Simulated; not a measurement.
# SiC/AlN/Hf: a contact from a semiconductor to a metal, part 3 of 5

Aim: where the metal's Fermi level sits in the semiconductor's gap in SiC/AlN/Hf, and what the stack passes. The semiconductor is SiC zinc blende(111), undoped, with its far face capped by hydrogen, and the metal is Hf hcp(0001), with AlN zinc blende(111) between them (whole bilayers). After relaxation the nearest pair at the metal is Hf–Al at 3.23 Å, at a slant. The common net has a side of 3.097 Å, which strains the semiconductor by +0.0 %, the layer between by -0.5 % and the metal by -3.2 %, against typed lattice constants near PBE's. The first steps treat the bulk crystals alone.

PBE DFT, plane waves, PAW files (the session's first sound run).

So far. Step 4 (Relaxing the interfaces): The largest force component on a free atom ends at 0.022 eV/Å. At one or more of this run's solves the program warned of density in the dipole ramp over its bound, where dipole, forces and levels can be off.

**5. T(E) from the semiconductor into the metal, atomic planes in the barrier 4, gap between the electrodes 7.79 Å**

This step: PBE DFT, plane waves, PAW files; ballistic transmission by layer matching between semi-infinite leads.

System of this step: SiC/AlN/Hf. The cell holds 37 atoms: 10 C, 10 Si, 2 N, 2 Al, 12 Hf and 1 H. Its edges and angles: a = 3.097 Å, b = 3.097 Å, c = 88.769 Å, α = 90.0°, β = 90.0°, γ = 120.0°. Regions: left electrode, 20 atoms (10 C and 10 Si); barrier, 4 atoms (2 N and 2 Al); right electrode, 12 atoms (12 Hf). Vacuum lies along c.

The semiconductor is one lead and the metal the other. The lead's open channels mark its band edges against the Fermi level.

Input file input.yaml:

```yaml
crystal:
  lattice:
    - [3.097, 0.0, 0.0]
    - [-1.5485, 2.6820806755, 0.0]
    - [0.0, 0.0, 88.768913552]
  atoms:
    - { symbol: C, position: [0.66666667, 0.33333333, 0.170104594] }
    - { symbol: Si, position: [0.0, 0.0, 0.1772254352] }
    - { symbol: C, position: [0.0, 0.0, 0.1985906071] }
    - { symbol: Si, position: [0.33333333, 0.66666667, 0.2057114482] }
    - { symbol: C, position: [0.33333333, 0.66666667, 0.2270766201] }
    - { symbol: Si, position: [0.66666667, 0.33333333, 0.2341974613] }
    - { symbol: C, position: [0.66666667, 0.33333333, 0.2555626332] }
    - { symbol: Si, position: [0.0, 0.0, 0.2626834744] }
    - { symbol: C, position: [0.0, 0.0, 0.2840486462] }
    - { symbol: Si, position: [0.33333333, 0.66666667, 0.2911694874] }
    - { symbol: C, position: [0.33333333, 0.66666667, 0.3125346593] }
    - { symbol: Si, position: [0.66666667, 0.33333333, 0.3196555005] }
    - { symbol: C, position: [0.66666667, 0.33333333, 0.3410206724] }
    - { symbol: Si, position: [0.0, 0.0, 0.3481415135] }
    - { symbol: C, position: [0.0, 0.0, 0.3695066854] }
    - { symbol: Si, position: [0.33333333, 0.66666667, 0.3766275266] }
    - { symbol: C, position: [0.33333333, 0.66666667, 0.3979926985] }
    - { symbol: Si, position: [0.66666667, 0.33333333, 0.4051135397] }
    - { symbol: C, position: [0.66666667, 0.33333333, 0.4266238458] }
    - { symbol: Si, position: [0.0, 0.0, 0.4333523128] }
    - { symbol: "N", position: [0.0, 0.0, 0.4536379017] }
    - { symbol: Al, position: [0.33333333, 0.66666667, 0.4614820342] }
    - { symbol: "N", position: [0.33333333, 0.66666667, 0.4824044707] }
    - { symbol: Al, position: [0.66666667, 0.33333333, 0.4907671769] }
    - { symbol: Hf, position: [0.0, 0.0, 0.5211137625] }
    - { symbol: Hf, position: [0.33333333, 0.66666667, 0.5492272153] }
    - { symbol: Hf, position: [0.0, 0.0, 0.5787379875] }
    - { symbol: Hf, position: [0.33333333, 0.66666667, 0.6080212257] }
    - { symbol: Hf, position: [0.0, 0.0, 0.6373044639] }
    - { symbol: Hf, position: [0.33333333, 0.66666667, 0.6665877022] }
    - { symbol: Hf, position: [0.0, 0.0, 0.6958709404] }
    - { symbol: Hf, position: [0.33333333, 0.66666667, 0.7251541786] }
    - { symbol: Hf, position: [0.0, 0.0, 0.7544374168] }
    - { symbol: Hf, position: [0.33333333, 0.66666667, 0.783720655] }
    - { symbol: Hf, position: [0.0, 0.0, 0.8130038932] }
    - { symbol: Hf, position: [0.33333333, 0.66666667, 0.8422871314] }
    - { symbol: H, position: [0.66666667, 0.33333333, 0.1577128686] }
kpoints:
  mp_grid: { grid: [12, 12, 1] }
scf:
  occupations: { method: fermi_dirac, width: 0.1 }
  max_iter: 150
hamiltonian:
  xc: pbe
efield:
  axis: 3
  dipole_correction: true
output:
  transmission:
    kmesh: [18, 18]
    e_range: [-2.5, 2.5]
    de: 0.05
    leads: [[8, 10], [30, 32]]
  dos: { projected: true, e_range: [-6, 5], de: 0.05 }
  write_potential: true
  write_density: true
  volumetric_format: npy
  elf: true
```

On the command line:

```sh
$ dft run input.yaml --threads 4 --pin off --max-ram 12288MiB --backend cpu --events-out ev --progress --plain --runs-dir out
```

Numbers of over 12 decimals in the logs are rounded to 6 here.

The log of the run:

```text
[...]
Crystal: 37 atoms, lattice volume = 737.350 Å³
Basis set: ecut = 420 eV, 14337 PW (Γ)
Bands: 246, of which v1, the nominal top of the filled ones, is band 205 counted from 1 (204 counted from 0)
Symmetry: 6 space group operations
[...]
k-points: 19 of 144 (time reversal used)
[...]
SCF iter   1: F=—  HF=-199391.685334 eV  |F-HF|=—  |Δ(HF+E_count)|=         —  Δρ=1.35e-2  dr2=6.94e2  ethr=1.77e-3  p=-0.019 e·Å  D=-4.72e-3 V/Å  ΔV_dip=0.42 eV  dr2_dipole=4.82e2  V_vac-E_F(+/−)=4.56/4.14 eV  ⟨swp⟩=7.3  Hψ=20762  notcnv=0  defer=111
[...]
SCF iter  19: F=-199390.410696 eV  HF=-199390.410696 eV  |F-HF|=1.13e-8  |Δ(HF+E_count)|=   2.51e-8  Δρ=9.31e-7  dr2=1.84e-8  ethr=2.44e-11  p=-0.071 e·Å  D=-1.75e-2 V/Å  ΔV_dip=1.55 eV  dr2_dipole=5.97e-10  V_vac-E_F(+/−)=4.43/2.88 eV  ⟨swp⟩=16.6  Hψ=20071  notcnv=0
SCF 1 converged in 19 iterations: F = -199390.410696 eV  dr2 = 1.84e-8
[...]
transmission: 223 of 2220 steps passed
transmission: 447 of 2220 steps passed
[...]
transmission: 2220 of 2220 steps passed
WARN: The output density's exchange-correlation potential varies sharply where the density is thin. Do not read a vacuum level from v_tot or v_xc, or from such a field of the output density. On a cell that repeats whose density bears no net charge and no dipole along the vacuum's axis use v_es (v_loc + v_h of the components); under efield.dipole_correction with no amplitude use v_es + v_field, which holds any externa [...]
SCF converged after 19 iterations
Free energy (F): -199390.410696 eV
[...]
Internal energy: -199389.995185 eV  (E = F + TS)
E sigma→0 (E₀):  -199390.202940 eV
Entropy (-TS):   -0.415510 eV (-11.230 meV/atom)
Fermi energy:    9.826484 eV
Dipole field:    D = -0.017499 V/Å  (p = -0.071308 e·Å, saw-weighted, corrected)
Work function:   Φ+ = 4.4293 eV   Φ− = 2.8759 eV
[...]
--- Band table (eV; the first three rows and the last of 19) ---
  k-point 0: bands = [... 201 lower, 10.2970, 10.5085, 10.6612, 10.7407, 11.0717, 11.0717, 11.0805, 11.0805, ... 37 higher]
  k-point 1: bands = [... 201 lower, 10.2942, 10.4574, 10.4983, 10.5239, 10.7994, 10.8301, 10.8970, 10.9425, ... 37 higher]
  k-point 2: bands = [... 201 lower, 9.9562, 9.9894, 10.0534, 10.1657, 10.2892, 10.3453, 10.4860, 10.6484, ... 37 higher]
  k-point 18: bands = [... 201 lower, 8.5858, 8.7011, 8.9034, 9.7405, 9.7454, 9.7842, 9.7967, 9.8533, ... 37 higher]
--- Transmission ---
  basis      : 73 plane waves across, 60 finite elements along
  points     : 37, standing for a mesh of 18 x 18
  energies   : 101 from -2.500000 to 2.500000 eV about the Fermi level, 0.050000 eV apart; the leads are filled to 0.000000 eV, and channels, transmission and decay are at 0.000000 eV
  crystal 0  : C1Si1, at the sites [8, 10], period 2.5287 Å, over 22.76 Å; its Hamiltonian steps by up to 43.4 meV: too much for a lead, lay more layers or, if its atoms are ordered, name the step of that order
    offset         : up to 0.0000 Å between an atom of the period and one for which it stands
    channels       : 0.000000e0 a spin
    conductance    : none, the energies end too early or step too widely for 300 K: set another output.transmission.e_range or a lower de, or, where they end at an eighth of basis.ecutwfc, a higher one
    slowest decay  : 0.0190 /Å at (0.5000, 0.0000)
  crystal 1  : Hf2, at the sites [30, 32], period 5.1989 Å, over 25.99 Å; its Hamiltonian steps by up to 7.7 meV
[...]
channels       : 6.296296e-1 a spin
[...]
slowest decay  : 0.0568 /Å at (0.2222, 0.0000)
  junction   : crystal 0 to crystal 1, 26.48 to 58.57 Å
    transmission   : 0.000000e0 a spin
[...]
```

It took 8.1 min on 4 threads of Arm Neoverse V1, shared host; peak memory 5.8 GiB; 32 min of CPU time.

This step gave:

- free energy: -199390.4107 eV
- Fermi energy: 9.826 eV
- level to which the leads are filled: 0 eV from the Fermi level
- transmission at the Fermi level (a spin, zone mean): 0
- channels of the lower lead: 0
- channels of the upper lead: 0.6296
- potential step in the lower lead: 43.4 meV
- potential step in the upper lead: 7.7 meV
- work function, upper face: 4.429 eV
- work function, lower face: 2.876 eV
- dipole moment: -0.07131 e·Å
- dipole field: -0.01750 V/Å

One spin. The transmission, zone mean by energy, zero at the Fermi level:

energy (eV), transmission, zone mean and a bar:
```
   -2.400      0.006 #
   -2.200      0.001 
   -2.000      0.000 
   -1.800      0.000 
   -1.600      0.000 
   -1.400      0.000 
   -1.200      0.000 
   -1.000      0.000 
   -0.800      0.000 
   -0.600      0.000 
   -0.400      0.000 
   -0.200      0.000 
    0.000      0.000 
    0.200      0.000 
    0.400      0.000 
    0.600      0.000 
    0.800      0.047 #########
    1.000      0.152 ##############################
    1.100      0.134 ###########################
    1.200      0.084 #################
    1.350      0.081 ################
    1.400      0.079 ################
    1.600      0.045 #########
    1.800      0.064 #############
    2.000      0.051 ##########
    2.200      0.039 ########
    2.400      0.055 ###########
```

One spin. Table of open channels, zone mean by energy, zero at the Fermi level:

| energy (eV) | lower lead | upper lead |
| --- | --- | --- |
| -2.400 | 1.05 | 0.593 |
| -2.200 | 0.75 | 0.676 |
| -2.000 | 0.583 | 0.552 |
| -1.800 | 0.435 | 0.552 |
| -1.600 | 0.213 | 0.528 |
| -1.400 | 0.0648 | 0.719 |
| -1.200 | 0 | 1.12 |
| -1.000 | 0 | 1.25 |
| -0.800 | 0 | 1.19 |
| -0.600 | 0 | 1.01 |
| -0.400 | 0 | 0.426 |
| -0.200 | 0 | 0.451 |
| 0.000 | 0 | 0.630 |
| 0.200 | 0.0278 | 1.06 |
| 0.400 | 0.0648 | 1.26 |
| 0.600 | 0.120 | 1.26 |
| 0.800 | 0.176 | 1.16 |
| 1.000 | 0.213 | 1.06 |
| 1.200 | 0.306 | 0.75 |
| 1.400 | 0.343 | 0.765 |
| 1.600 | 0.398 | 0.886 |
| 1.800 | 0.528 | 0.923 |
| 2.000 | 0.602 | 0.948 |
| 2.200 | 0.639 | 1.16 |
| 2.400 | 0.713 | 1.16 |

Projected DOS an atom over height of the atomic layer and energy from the Fermi level. Layers: H C Si C Si C Si C Si C Si C Si C Si C Si C Si C Si N Al N Al Hf Hf Hf Hf Hf Hf Hf Hf Hf Hf Hf Hf; projections on atoms miss part of the total, and the computed bands can run out at the top of the range; a column is the mean of 3 neighbouring layers, the last of those left over.

Values in states/eV, 22 rows by 13 columns, each cell a mean:
```
0.13 0.10 0.10 0.07 0.09 0.09 0.10 0.07 0.28 0.35 0.33 0.41 0.31
0.19 0.20 0.26 0.22 0.22 0.16 0.20 0.13 0.44 0.59 0.57 0.53 0.67
0.27 0.33 0.37 0.30 0.35 0.29 0.44 0.28 0.53 0.56 0.57 0.62 1.18
0.19 0.20 0.27 0.26 0.35 0.32 0.31 0.31 0.50 0.68 0.67 0.70 1.19
0.17 0.16 0.16 0.15 0.17 0.19 0.33 0.31 0.43 0.65 0.63 0.65 1.08
0.09 0.13 0.16 0.12 0.16 0.14 0.17 0.10 0.60 0.83 0.85 0.95 1.13
0.04 0.09 0.09 0.09 0.10 0.12 0.17 0.08 0.85 1.04 1.01 1.04 0.81
0.02 0.06 0.07 0.07 0.08 0.08 0.11 0.10 0.97 1.13 1.16 1.08 0.95
0.01 0.03 0.05 0.03 0.05 0.05 0.09 0.08 1.07 1.49 1.48 1.45 1.73
0.00 0.01 0.02 0.02 0.03 0.04 0.06 0.05 0.85 1.32 1.35 1.25 1.91
0.00 0.00 0.00 0.00 0.00 0.01 0.01 0.01 0.44 0.62 0.60 0.70 1.72
0.00 0.00 0.00 0.00 0.00 0.00 0.00 0.03 0.93 1.46 1.43 1.36 1.15
0.04 0.03 0.01 0.01 0.00 0.00 0.00 0.10 0.83 1.06 1.11 1.17 1.33
0.16 0.22 0.17 0.26 0.11 0.08 0.01 0.08 0.79 0.76 0.74 0.67 0.59
0.23 0.44 0.30 0.44 0.27 0.30 0.06 0.05 0.53 0.88 0.90 0.90 0.67
0.34 0.66 0.44 0.60 0.41 0.53 0.19 0.28 0.58 0.74 0.73 0.77 0.75
0.32 0.61 0.42 0.61 0.44 0.65 0.36 0.54 0.52 0.70 0.70 0.72 0.52
0.33 0.62 0.46 0.58 0.45 0.60 0.43 0.48 0.37 0.60 0.61 0.56 0.34
0.33 0.63 0.52 0.63 0.51 0.60 0.50 0.77 0.23 0.23 0.24 0.22 0.25
0.30 0.56 0.40 0.51 0.43 0.57 0.43 0.86 0.26 0.26 0.26 0.26 0.20
0.32 0.39 0.33 0.41 0.35 0.48 0.44 0.71 0.16 0.12 0.13 0.11 0.13
0.37 0.32 0.33 0.38 0.34 0.40 0.38 0.49 0.14 0.13 0.13 0.14 0.11
```
Columns: height of the atomic layer (Å) from 14.9 to 74.8 (not evenly spaced); rows upwards: energy from the Fermi level (eV) from -6 to 5.

Valence density in the ca plane at fractional y = 0.667, with atoms of Si and C and Al and N and Hf within 0.2 Å of it. It is the smooth field of the valence electrons, not physical close to the nuclei.

Values in units of 1e0 e/Å³, 5 rows by 16 columns, each cell a mean:
```
0.5 0.2 0.2 0.3 0.3 0.7 0.3 0.4 0.3 0.1 0.2 0.2 0.2 0.9 0.4 0.2
0.5 0.2 0.4 0.4 0.2 0.5 0.2 0.3 0.3 0.2 0.4 0.2 0.2 0.5 0.3 0.4
0.3 0.4 1.2 0.8 0.1 0.1 0.1 0.2 0.1 0.8 2.1 0.3 0.1 0.2 0.2 3.2
0.2 0.4 1.4 0.9 0.1 0.1 0.1 0.1 0.1 1.0 2.7 0.3 0.1 0.2 0.2 4.8
0.5 0.3 0.6 0.5 0.2 0.3 0.2 0.3 0.2 0.3 0.8 0.2 0.1 0.3 0.3 0.8
```
Columns run along c (16.0 Å, from fractional 0.37 to 0.55 of the cell), rows up along a (3.1 Å). Atoms in or near the plane, at fractional coordinates: Si at (0.38, 0.33), C at (0.40, 0.33), Al at (0.46, 0.33), N at (0.48, 0.33).

Electrostatic potential energy in the ca plane at fractional y = 0.667, with atoms of Si and C and Al and N and Hf within 0.2 Å of it. With pseudopotentials it is smooth inside the atoms' cores, unlike the true potential.

Ten even steps from '0' (-44 eV) to '9' (12 eV), each cell a mean:
```
99999999877899877889999999999878999876679999
99999999877899877889999999999878899876679999
98889999888999988899988889999888999987789987
74247985689999999999876668975799999999999874
50004830069999999999867877710289999999999852
50004730059999999999867877710289999999999852
74136874589999999999876667864699999999999863
98788999888999988899987789999889999987789987
```
Columns run along c (16.0 Å, from fractional 0.37 to 0.55 of the cell; values clipped at the 3rd and 97th percentile), rows up along a (3.1 Å). Atoms in or near the plane, at fractional coordinates: Si at (0.38, 0.33), C at (0.40, 0.33), Al at (0.46, 0.33), N at (0.48, 0.33).

ELF in the ca plane at fractional y = 0.667, with atoms of Si and C and Al and N and Hf within 0.2 Å of it. It is the smooth field of the valence electrons, not physical close to the nuclei.

Ten even steps from '0' (0.02) to '9' (0.91), each cell a mean:
```
67741024553357999523677520123322564123311342
67741013543357999524677520112212564124311343
78742357884234787423577412467753353112212212
66535887886101233211343016888973123222344226
32228972475100000000100017963773113456775258
32228972375100000000100017962673113456775258
66436887886101232101342016888973123223344226
78743467885224677312577412578863343112212212
```
Columns run along c (16.0 Å, from fractional 0.37 to 0.55 of the cell), rows up along a (3.1 Å). Atoms in or near the plane, at fractional coordinates: Si at (0.38, 0.33), C at (0.40, 0.33), Al at (0.46, 0.33), N at (0.48, 0.33).

The semiconductor's channels close between -1.40 and +0.05 eV. In the worse lead the potential repeats within 43 meV, which the program flags as too much for a lead, so a field runs through the lead, as a polar stacking gives, or the lead is short.

(Continued in part 4 of 5.)

[Logs are printed without paths, hosts, clocks, repeated set-up lines and the standing remarks that a program may print on its own settings, such as how far it seeks lower states.]

[Hosts, paths, dates, database ids (printed as entryN), source tags and the programs' standing remarks are cut or masked in the printed files.]
